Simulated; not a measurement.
# SnSe2 monolayer (2H): phonon inputs changed, part 2 of 2

Which inputs matter for the phonons of SnSe2 monolayer (2H), and which break the run?

DFT PBE, scalar-relativistic, plane waves, PAW; PAW set soft_1.

So far, highest frequency on the path or at a solved wavevector (cm⁻¹): step 3 (phonons on a q mesh) 230.

**4. Test: a typed displacement of 0.3 Å**

The change under test: a typed displacement of 0.3 Å. A short step drowns in force noise and a long one picks up anharmonic terms. Against the base run the input also has finite displacements, to which this key belongs, in place of linear response, in the unit cell and a cap on SCF iterations.

input.yaml

```yaml
crystal:
  lattice:
    - [3.7941949, 0.0, 0.0]
    - [-1.89709745, 3.2858691703, 0.0]
    - [0.0, 0.0, 30.46]
  atoms:
    - { symbol: Sn, position: [0.3333333333, 0.6666666667, 0.3282994091] }
    - { symbol: Se, position: [0.6666666667, 0.3333333333, 0.384945277] }
    - { symbol: Se, position: [0.6666666667, 0.3333333333, 0.2716535412] }
  periodic: [true, true, false]
kpoints:
  mp_grid: { grid: [12, 12, 1] }
hamiltonian:
  xc: pbe
  pseudopotentials: { kind: paw, paw: { folder: soft_1 } }
scf:
  occupations: { method: gaussian, width: 0.1 }
  max_iter: 80
output:
  eigenvalues: true
phonons:
  method: fd
  supercell: [1, 1, 1]
  amplitude: 0.3
```

Command:

```console
dft run input.yaml --threads 4 --pin off --max-ram 16384MiB --backend cpu --events-out ev --progress --plain --runs-dir out
```

Numbers of over 12 decimals in the logs are rounded to 6 here.

Log:

```text
[...]
Crystal: 3 atoms, lattice volume = 379.752 Å³
Basis set: ecut = 420 eV, 7445 PW (Γ), exchange–correlation on 54×54×432 points (8 copies of the dense FFT grid, shifted against one another)
Bands: 28, of which v1, the nominal top of the filled ones, is band 23 counted from 1 (22 counted from 0)
Symmetry: 12 space group operations
k-points: 19 of 144 (time reversal used)
[...]
SCF iter   9: F=-16962.695869 eV  HF=-16962.695869 eV  |F-HF|=3.17e-10  |Δ(HF+E_count)|=   1.86e-8  Δρ=4.73e-7  dr2=7.51e-10  ethr=2.17e-12  ⟨swp⟩=16.5  Hψ=3142  notcnv=0
SCF 1 converged in 9 iterations: F = -16962.695869 eV  dr2 = 7.51e-10
[...]
Symmetry: 2 space group operations
k-points: 43 of 144 (time reversal used)
[...]
SCF iter  11: F=-16962.527191 eV  HF=-16962.527191 eV  |F-HF|=9.28e-10  |Δ(HF+E_count)|=   3.41e-9  Δρ=1.01e-7  dr2=5.84e-11  ethr=1.00e-12  ⟨swp⟩=7.3  Hψ=5525  notcnv=0
SCF 2 converged in 11 iterations: F = -16962.527191 eV  dr2 = 5.84e-11
[...]
SCF iter  10: F=-16962.595537 eV  HF=-16962.595537 eV  |F-HF|=4.66e-10  |Δ(HF+E_count)|=   1.98e-9  Δρ=6.47e-8  dr2=2.88e-11  ethr=1.00e-12  ⟨swp⟩=6.2  Hψ=5083  notcnv=0
SCF 3 converged in 10 iterations: F = -16962.595537 eV  dr2 = 2.88e-11
[...]
SCF iter  10: F=-16962.338503 eV  HF=-16962.338503 eV  |F-HF|=6.22e-10  |Δ(HF+E_count)|=   2.52e-9  Δρ=9.77e-8  dr2=6.40e-11  ethr=1.00e-12  ⟨swp⟩=7.5  Hψ=5602  notcnv=0
SCF 4 converged in 10 iterations: F = -16962.338503 eV  dr2 = 6.40e-11
[...]
SCF iter  10: F=-16962.393045 eV  HF=-16962.393045 eV  |F-HF|=3.93e-10  |Δ(HF+E_count)|=  1.42e-10  Δρ=6.41e-8  dr2=1.84e-11  ethr=1.00e-12  ⟨swp⟩=6.9  Hψ=5304  notcnv=0
SCF 5 converged in 10 iterations: F = -16962.393045 eV  dr2 = 1.84e-11
the harmonic batch is solved at displacements of 0.01875 Å and a dr2 threshold of 1.0e-9 eV too, to whose constants those of the typed 0.3 Å and 1.0e-9 eV are held (scf.occupations.method, Limitations)
[...]
SCF iter   9: F=-16962.695869 eV  HF=-16962.695869 eV  |F-HF|=3.17e-10  |Δ(HF+E_count)|=   1.86e-8  Δρ=4.73e-7  dr2=7.51e-10  ethr=2.17e-12  ⟨swp⟩=16.5  Hψ=3142  notcnv=0
SCF 6 converged in 9 iterations: F = -16962.695869 eV  dr2 = 7.51e-10
[...]
SCF iter   9: F=-16962.695327 eV  HF=-16962.695327 eV  |F-HF|=1.38e-10  |Δ(HF+E_count)|=  6.00e-10  Δρ=3.09e-8  dr2=5.95e-12  ethr=1.00e-12  ⟨swp⟩=6.0  Hψ=4788  notcnv=0
SCF 7 converged in 9 iterations: F = -16962.695327 eV  dr2 = 5.95e-12
[...]
SCF iter   9: F=-16962.695350 eV  HF=-16962.695350 eV  |F-HF|=1.13e-10  |Δ(HF+E_count)|=  7.17e-10  Δρ=3.49e-8  dr2=1.04e-11  ethr=1.00e-12  ⟨swp⟩=6.5  Hψ=4980  notcnv=0
SCF 8 converged in 9 iterations: F = -16962.695350 eV  dr2 = 1.04e-11
[...]
SCF iter   8: F=-16962.694597 eV  HF=-16962.694597 eV  |F-HF|=2.95e-10  |Δ(HF+E_count)|=   1.04e-9  Δρ=6.56e-8  dr2=5.24e-11  ethr=1.00e-12  ⟨swp⟩=7.0  Hψ=5490  notcnv=0
SCF 9 converged in 8 iterations: F = -16962.694597 eV  dr2 = 5.24e-11
[...]
SCF iter   8: F=-16962.694609 eV  HF=-16962.694609 eV  |F-HF|=2.15e-10  |Δ(HF+E_count)|=   1.11e-9  Δρ=6.19e-8  dr2=3.17e-11  ethr=1.00e-12  ⟨swp⟩=7.0  Hψ=5297  notcnv=0
SCF 10 converged in 8 iterations: F = -16962.694609 eV  dr2 = 3.17e-11
WARN: the harmonic batch is taken at displacements of 0.01875 Å and a dr2 threshold of 1.0e-9 eV from here on, in place of the typed 0.3 Å and 1.0e-9 eV, a step that its levels, its solves or its constants may not bear out (scf.occupations.method, Limitations); of what is allowed (1 % of a squared frequency or a pattern's product, and what the solves leave) the two part by 21.73
[...]
SCF iter   9: F=-16962.695869 eV  HF=-16962.695869 eV  |F-HF|=3.20e-10  |Δ(HF+E_count)|=   1.86e-8  Δρ=4.73e-7  dr2=7.51e-10  ethr=1.91e-12  ⟨swp⟩=16.7  Hψ=3155  notcnv=0
SCF 11 converged in 9 iterations: F = -16962.695869 eV  dr2 = 7.51e-10
[...]
SCF iter   8: F=-16962.695734 eV  HF=-16962.695734 eV  |F-HF|=9.82e-11  |Δ(HF+E_count)|=  6.77e-10  Δρ=5.55e-8  dr2=1.87e-11  ethr=1.00e-12  ⟨swp⟩=6.4  Hψ=4988  notcnv=0
SCF 12 converged in 8 iterations: F = -16962.695734 eV  dr2 = 1.87e-11
[...]
SCF iter   8: F=-16962.695739 eV  HF=-16962.695739 eV  |F-HF|=1.75e-10  |Δ(HF+E_count)|=  5.06e-10  Δρ=5.92e-8  dr2=3.36e-11  ethr=1.00e-12  ⟨swp⟩=6.5  Hψ=5141  notcnv=0
SCF 13 converged in 8 iterations: F = -16962.695739 eV  dr2 = 3.36e-11
[...]
SCF iter   8: F=-16962.695552 eV  HF=-16962.695552 eV  |F-HF|=2.95e-10  |Δ(HF+E_count)|=  3.60e-10  Δρ=5.32e-8  dr2=3.81e-11  ethr=1.00e-12  ⟨swp⟩=6.9  Hψ=5061  notcnv=0
SCF 14 converged in 8 iterations: F = -16962.695552 eV  dr2 = 3.81e-11
[...]
SCF iter   8: F=-16962.695553 eV  HF=-16962.695553 eV  |F-HF|=1.31e-10  |Δ(HF+E_count)|=  3.06e-10  Δρ=5.47e-8  dr2=5.03e-11  ethr=1.00e-12  ⟨swp⟩=7.0  Hψ=5306  notcnv=0
SCF 15 converged in 8 iterations: F = -16962.695553 eV  dr2 = 5.03e-11
the harmonic batch is taken at displacements of 0.009375 Å and a dr2 threshold of 8.8e-10 eV from here on, in place of 0.01875 Å and 1.0e-9 eV, a step that its levels, its solves or its constants may not bear out (scf.occupations.method, Limitations); of what is allowed (1 % of a squared frequency or a pattern's product, and what the solves leave) the two part by 0.03
SCF converged after 9 iterations
Free energy (F): -16962.695869 eV
[...]
Internal energy: -16962.692433 eV  (E = F + TS)
E sigma→0 (E₀):  -16962.694151 eV
Entropy (-TS):   -0.003435 eV (-1.145 meV/atom)
Fermi energy:    -5.630705 eV
[...]
--- Forces (eV/Å), atoms counted from 1 ---
  atom   1  Sn    -0.00000000     0.00000000     0.00000000
  atom   2  Se     0.00000000    -0.00000000     0.00027654
  atom   3  Se     0.00000000    -0.00000000    -0.00027654
  max |Σ_I F_I| component: 6.07e-18 eV/Å
--- Band table (eV; the first three rows and the last of 19) ---
  k-point 0: bands = [... 19 lower, -6.4592, -6.4592, -5.6543, -5.6543, -5.1513, -2.1124, -1.5615, -1.5615, ... 1 higher]
  k-point 1: bands = [... 19 lower, -7.1120, -6.5941, -6.0575, -5.7092, -4.6856, -1.8724 (-1.8724°), -1.7108 (-1.7108°), -1.4128, ... 1 higher]
  k-point 2: bands = [... 19 lower, -7.4919, -6.9208, -6.6825, -5.8522, -4.3392, -2.3351, -1.0982 (-1.0982°), -1.0459, ... 1 higher]
  k-point 18: bands = [... 19 lower, -9.2776, -8.9907, -7.9517, -5.9865, -4.8199, -3.2363, 0.0239, 0.1388, ... 1 higher]
  ° read free of the cell's end (the report's vacuum.weakly_bound_levels)
--- Phonons: 4 displaced members + reference (amplitude 0.009375 Å, Σ member SCF iterations 32) ---
  symmetry images taken by strict's conditions (phonons.symmetry_images: auto; settled by no image being taken that strict refuses)
  ASR residual: 4.673e-4 → 0.000e0 eV/Å²; symmetrization residual: 2.227e-4 eV/Å²
  largest component of a force at the reference: 2.8e-4 eV/Å
  ASR residual per site (eV/Å²): 4.67e-4 2.82e-4 2.82e-4
  Γ frequencies (cm⁻¹): -85.32 -85.32 0.00 0.00 0.00 130.19 130.19 199.13 229.70
[...]
```

The job ended after 2.5 min (4 threads of Arm Neoverse V1, shared host; peak memory 0.84 GiB).

Numbers from this step:

```yaml
sum_rule_residual_before_enforcement: 4.67e-4 eV/Å²
lowest_optical_zone_centre_mode: -85.32 cm⁻¹
```

Without the LO-TO term. Patterns of degenerate modes are one choice out of their space. The modes at Γ (shares of kinetic energy by element, %) (negative means imaginary):

```csv
mode,frequency (cm⁻¹),symmetry,Sn %,Se %
1,-85.3,E'',0,100
2,-85.3,E'',0,100
3,0.0,acoustic,43,57
4,0.0,acoustic,43,57
5,0.0,acoustic,43,57
6,130.2,E',57,43
7,130.2,E',57,43
8,199.1,A1',0,100
9,229.7,A2'',57,43
```

With finite displacements and a typed displacement of 0.3 Å in place of linear response, the modes at Γ move by less than 0.1 cm⁻¹. The program judged the typed step too long and went on with 0.009375 Å, as its log says.

**5. Test: first element's mass doubled**

The change under test: first element's mass doubled. Force constants stay, and frequencies scale with the masses. Against the base run the input also has a 2×2×1 q mesh.

input.yaml, the sections that differ from step 4:

```yaml
scf:
  occupations: { method: gaussian, width: 0.1 }
phonons:
  method: dfpt
  qmesh: [2, 2, 1]
  temperatures: { t_max: 1000, t_step: 50 }
  qpath:
    path:
      - [0.0, 0.0, 0.0]
      - [0.5, 0.0, 0.0]
      - [0.33333333, 0.33333333, 0.0]
      - [0.0, 0.0, 0.0]
    npoints: 10
  masses: [{ species: Sn, mass: 237.42 }]
# crystal, kpoints, hamiltonian, output: as in step 4
```

Log:

```text
[...]
Crystal: 3 atoms, lattice volume = 379.752 Å³
Basis set: ecut = 420 eV, 7445 PW (Γ), exchange–correlation on 54×54×432 points (8 copies of the dense FFT grid, shifted against one another)
Bands: 28, of which v1, the nominal top of the filled ones, is band 23 counted from 1 (22 counted from 0)
Symmetry: 12 space group operations
k-points: 19 of 144 (irreducible under 6 space group operations, time reversal used)
[...]
SCF iter  11: F=-16962.695869 eV  HF=-16962.695869 eV  |F-HF|=9.46e-11  |Δ(HF+E_count)|=  1.67e-10  Δρ=9.18e-9  dr2=4.89e-13  ethr=1.00e-12  ⟨swp⟩=18.7  Hψ=3781  notcnv=0
SCF 1 converged in 11 iterations: F = -16962.695869 eV  dr2 = 4.89e-13
[...]
SCF converged after 11 iterations
Free energy (F): -16962.695869 eV
[...]
Internal energy: -16962.692433 eV  (E = F + TS)
E sigma→0 (E₀):  -16962.694151 eV
Entropy (-TS):   -0.003436 eV (-1.145 meV/atom)
Fermi energy:    -5.630714 eV
[...]
--- Band table (eV; the first three rows and the last of 19) ---
  k-point 0: bands = [... 19 lower, -6.4592, -6.4592, -5.6543, -5.6543, -5.1513, -2.1124, -1.5615, -1.5615, ... 1 higher]
  k-point 1: bands = [... 19 lower, -7.1121, -6.5941, -6.0575, -5.7092, -4.6856, -1.8724 (-1.8724°), -1.7108 (-1.7108°), -1.4129, ... 1 higher]
  k-point 2: bands = [... 19 lower, -7.4919, -6.9208, -6.6825, -5.8522, -4.3392, -2.3351, -1.0983 (-1.0982°), -1.0459, ... 1 higher]
  k-point 18: bands = [... 19 lower, -9.2776, -8.9907, -7.9517, -5.9865, -4.8199, -3.2363, 0.0239, 0.1388, ... 1 higher]
  ° read free of the cell's end (the report's vacuum.weakly_bound_levels)
[...]
ASR residual: 9.234e-5 → 0.000e0 eV/Å²; symmetrization residual: 2.965e-5 eV/Å²
[...]
ASR residual per site (eV/Å²): 9.23e-5 1.13e-5 2.31e-5
  Γ frequencies (cm⁻¹): -85.33 -85.33 0.00 0.00 0.00 110.05 110.05 194.17 199.13
--- Phonons (arbitrary-q DFPT): 2 irreducible q on the 2×2×1 mesh ---
[...]
interpolated dispersion: 31 rows × 9 modes
[...]
```

Elapsed: 4.1 min, on 4 threads; peak memory 1.7 GiB.

This step gave:

- sum-rule residual before enforcement: 9.23e-5 eV/Å²
- highest frequency on the path or at a solved wavevector: 199.1 cm⁻¹
- highest optical mode at the zone centre (no LO-TO term): 199.1 cm⁻¹
- lowest optical zone-centre mode: -85.33 cm⁻¹

Frequencies (cm⁻¹) solved at each irreducible wavevector; negative means imaginary. Frequencies by wavevector, by row:

```csv
q in reciprocal lattice units,star,mode 1,mode 2,mode 3,mode 4,mode 5,mode 6,mode 7,mode 8,mode 9
0 0 0,1,-85.3,-85.3,0,0,0,110,110,194.2,199.1
0 -0.5 0,3,-70.8,24.3,55.2,106.7,113.6,115.7,133.1,134.1,195.7
```

With first element's mass doubled the lowest optical mode at Γ goes from -85.3 to -85.3 cm⁻¹ and the highest from 229.7 to 199.1 cm⁻¹.

**6. Test: response accuracy high**

The change under test: response accuracy high. The key sets when the response loops end. Against the base run the input also has a 2×2×1 q mesh.

input.yaml, as its differences from that of step 5:

```diff
@@ -30,2 +30,2 @@
     npoints: 10
-  masses: [{ species: Sn, mass: 237.42 }]
+  response_accuracy: high
```

Log:

```text
Warning: crystal.symmetry: narrowed to the stabiliser of the run's FFT grids — unitary ops 12 → 6. A phonons.method: dfpt run fills in the rows of the dynamical matrix that it does not solve by its symmetry operations, which is exact only for operations that map its FFT grids onto themselves: filled in by any other, the frequencies could depend on the order in which like atoms are typed, or, by more than the grids' own error, on where the crystal sits among the grids' points. Excluded: 6 operations. The run can therefore solve more perturbations, solve them on more k-points, or both, and cost more. [rest of the remark cut]
Engine: dft, aarch64-unknown-linux-gnu
Pseudopotentials: kind: paw
Pseudopotential: Sn, paw, valence charge 14, recommended cutoff 420 eV (normal), soft_1/Sn.paw
Pseudopotential: Se, paw, valence charge 16, recommended cutoff 420 eV (normal), soft_1/Se.paw
Functional definition: PBE
  parameter kappa = 0.804
  parameter beta = 0.066725
  exchange = pbe_x(kappa = kappa, mu = beta*pi^2/3)
  correlation = pbe_c(beta = beta)
Crystal: 3 atoms, lattice volume = 379.752 Å³
Basis set: ecut = 420 eV, 7445 PW (Γ), exchange–correlation on 54×54×432 points (8 copies of the dense FFT grid, shifted against one another)
Bands: 28, of which v1, the nominal top of the filled ones, is band 23 counted from 1 (22 counted from 0)
Symmetry: 12 space group operations
k-points: 19 of 144 (irreducible under 6 space group operations, time reversal used)
Non-local potential: Sn, projectors of the file, l = 0: 2, l = 1: 2, l = 2: 2, l = 3: 1
Non-local potential: Se, projectors of the file, l = 0: 2, l = 1: 2, l = 2: 3, l = 3: 1
PAW form: soft (Blöchl's): semilocal exchange-correlation on the pseudo side does not see the compensation charge
PAW one-centre angular grid: Sn, 590 points (default); XC on 64 Gauss nodes
PAW one-centre angular grid: Se, 590 points (default); XC on 64 Gauss nodes
Initial density: superposition of atomic densities (neutral atoms: chi_scale 0, normalization atom)
Initial wavefunctions: pseudopotential atomic-orbital guess
Functional: x = pbe(κ = 0.804, μ = 0.219515), c = pbe(β = 0.066725)
iter 1 solved again at ethr=2.96e-3 eV; its pass at ethr=3.10e-3 eV (dr2=1.36e0 eV) is discarded
SCF iter   1: F=—  HF=-16963.075067 eV  |F-HF|=—  |Δ(HF+E_count)|=         —  Δρ=1.40e-2  dr2=1.38e0  ethr=2.96e-3  ⟨swp⟩=1.1  Hψ=4119  notcnv=0
preconditioner: auto → Resta (q_TF=auto, 1.919 Å⁻¹)  ε∞=1.6  [insulator: Δε(μ)=0.372 eV  Ē_g=9.545 eV  σ=0.100 eV  W_gap=0.99  n_scr=24 (ndim 8)  ℏωp=7.6 eV  f_vac=0.762  D(μ)=0.01/eV (n_scr^D=0)  ε∞_Penn≈1.6  vacuum switching on, ρ_ref=6.6e-3 e/Å³]
SCF iter   2: F=—  HF=-16962.734681 eV  |F-HF|=—  |Δ(HF+E_count)|=   3.40e-1  Δρ=6.01e-3  dr2=2.14e-1  ethr=2.96e-3  ⟨swp⟩=4.2  Hψ=1011  notcnv=0
preconditioner: auto → LDOS  [insulator: Δε(μ)=0.145 eV  Ē_g=9.278 eV  σ=0.100 eV  W_gap=0.53  n_scr=24 (ndim 8)  ℏωp=7.6 eV  f_vac=0.764  D(μ)=0.78/eV (n_scr^D=4)  ε∞_Penn≈1.7  β→1.0]
SCF iter   3: F=—  HF=-16962.712071 eV  |F-HF|=—  |Δ(HF+E_count)|=   2.26e-2  Δρ=2.62e-3  dr2=8.26e-2  ethr=4.65e-4  ⟨swp⟩=4.2  Hψ=1423  notcnv=0  defer=15
SCF iter   4: F=—  HF=-16962.696328 eV  |F-HF|=—  |Δ(HF+E_count)|=   1.57e-2  Δρ=6.95e-4  dr2=4.09e-3  ethr=1.79e-4  ⟨swp⟩=3.3  Hψ=850  notcnv=0  defer=15
SCF iter   5: F=—  HF=-16962.695790 eV  |F-HF|=—  |Δ(HF+E_count)|=   5.38e-4  Δρ=1.51e-4  dr2=5.40e-5  ethr=8.89e-6  ⟨swp⟩=3.2  Hψ=867  notcnv=0  defer=15
SCF iter   6: F=—  HF=-16962.695819 eV  |F-HF|=—  |Δ(HF+E_count)|=   2.87e-5  Δρ=5.21e-5  dr2=6.70e-6  ethr=1.17e-7  ⟨swp⟩=3.3  Hψ=1138  notcnv=0  defer=15
SCF iter   7: F=—  HF=-16962.695830 eV  |F-HF|=—  |Δ(HF+E_count)|=   1.06e-5  Δρ=7.16e-6  dr2=1.32e-7  ethr=1.46e-8  ⟨swp⟩=3.9  Hψ=1142  notcnv=0  defer=15
SCF iter   8: F=—  HF=-16962.695869 eV  |F-HF|=—  |Δ(HF+E_count)|=   3.90e-5  Δρ=1.65e-6  dr2=7.22e-9  ethr=2.88e-10  ⟨swp⟩=3.7  Hψ=1278  notcnv=0  defer=15
SCF iter   9: F=—  HF=-16962.695869 eV  |F-HF|=—  |Δ(HF+E_count)|=   1.85e-8  Δρ=4.58e-7  dr2=7.19e-10  ethr=1.57e-11  ⟨swp⟩=3.0  Hψ=914  notcnv=0  defer=15
SCF iter  10: F=—  HF=-16962.695869 eV  |F-HF|=—  |Δ(HF+E_count)|=  6.55e-11  Δρ=7.87e-8  dr2=2.45e-11  ethr=1.56e-12  ⟨swp⟩=3.4  Hψ=998  notcnv=0  defer=15
SCF iter  11: F=-16962.695869 eV  HF=-16962.695869 eV  |F-HF|=9.46e-11  |Δ(HF+E_count)|=  1.67e-10  Δρ=9.18e-9  dr2=4.89e-13  ethr=1.00e-12  ⟨swp⟩=18.7  Hψ=3781  notcnv=0
SCF 1 converged in 11 iterations: F = -16962.695869 eV  dr2 = 4.89e-13
[...]
NSCF: frozen V_eff on 19 k-points
WARN: eigensolver did not converge in 19 slots of this pass, the one above among them; of largest residual over every band (k=16): 1 band(s) unlocked (lowest unlocked band 27, counted from 0; max residual 4.32e-2 eV among the unlocked bands, 4.32e-2 eV over every band); of lowest unlocked band (k=0): band 27
NSCF: frozen V_eff on 43 k-points
DFPT response loops at q = (0, 0, 0) (fractional): preconditioner auto → none (partly filled bands, converged f_vac=0.765); β = 0.50; Broyden in place of MSR1
NSCF: frozen V_eff on 86 k-points
DFPT response loops at q = (0, -0.5, 0) (fractional): mixed as the last ones told, above
```

The job ended after 4.6 min (4 threads; peak memory 1.7 GiB).

The run was cut off at the time limit after its SCF cycle had converged; no result of it is taken.

The program's message: “Warning:”

**7. What came out**

```
highest optical mode at the zone centre (no LO-TO term), base                          : 230 cm⁻¹
lowest optical zone-centre mode, base                                                  : -85.3 cm⁻¹
highest optical mode at the zone centre (no LO-TO term), a typed displacement of 0.3 Å : 230 cm⁻¹
lowest optical zone-centre mode, a typed displacement of 0.3 Å                         : -85.3 cm⁻¹
highest optical mode at the zone centre (no LO-TO term), first element's mass doubled  : 199 cm⁻¹
lowest optical zone-centre mode, first element's mass doubled                          : -85.3 cm⁻¹
```

With finite displacements and a typed displacement of 0.3 Å in place of linear response, the modes at Γ move by less than 0.1 cm⁻¹. The program judged the typed step too long and went on with 0.009375 Å, as its log says. With first element's mass doubled the lowest optical mode at Γ goes from -85.3 to -85.3 cm⁻¹ and the highest from 229.7 to 199.1 cm⁻¹. With response accuracy high the run was stopped at its time limit after 273 s, which says nothing on the setting. The base run itself has imaginary modes: it ran to its end, but the structure is not a minimum. With no gap, or one that is small against the smearing, the frequencies hang on the k mesh and the smearing, most of all near Kohn anomalies. In a sheet or slab the interpolated bending branch near Γ is rough, since the rotational sum rule isn't imposed. A semilocal functional can close a gap that the real compound would have, so the metallic treatment may be an artefact of the level. Spin-orbit coupling is left out, which can matter for the heavy elements here. A phonon run warned that its eigensolver left some bands unconverged in a pass. The starting cell was built on a prototype and not taken from a measurement. These are harmonic frequencies at zero temperature: anharmonic shifts, linewidths and thermal expansion are left out.

[Logs are printed without paths, hosts, clocks, repeated set-up lines and the standing remarks that a program may print on its own settings, such as how far it seeks lower states.]

[Hosts, paths, dates, database ids (printed as entryN), source tags and the programs' standing remarks are cut or masked in the printed files.]
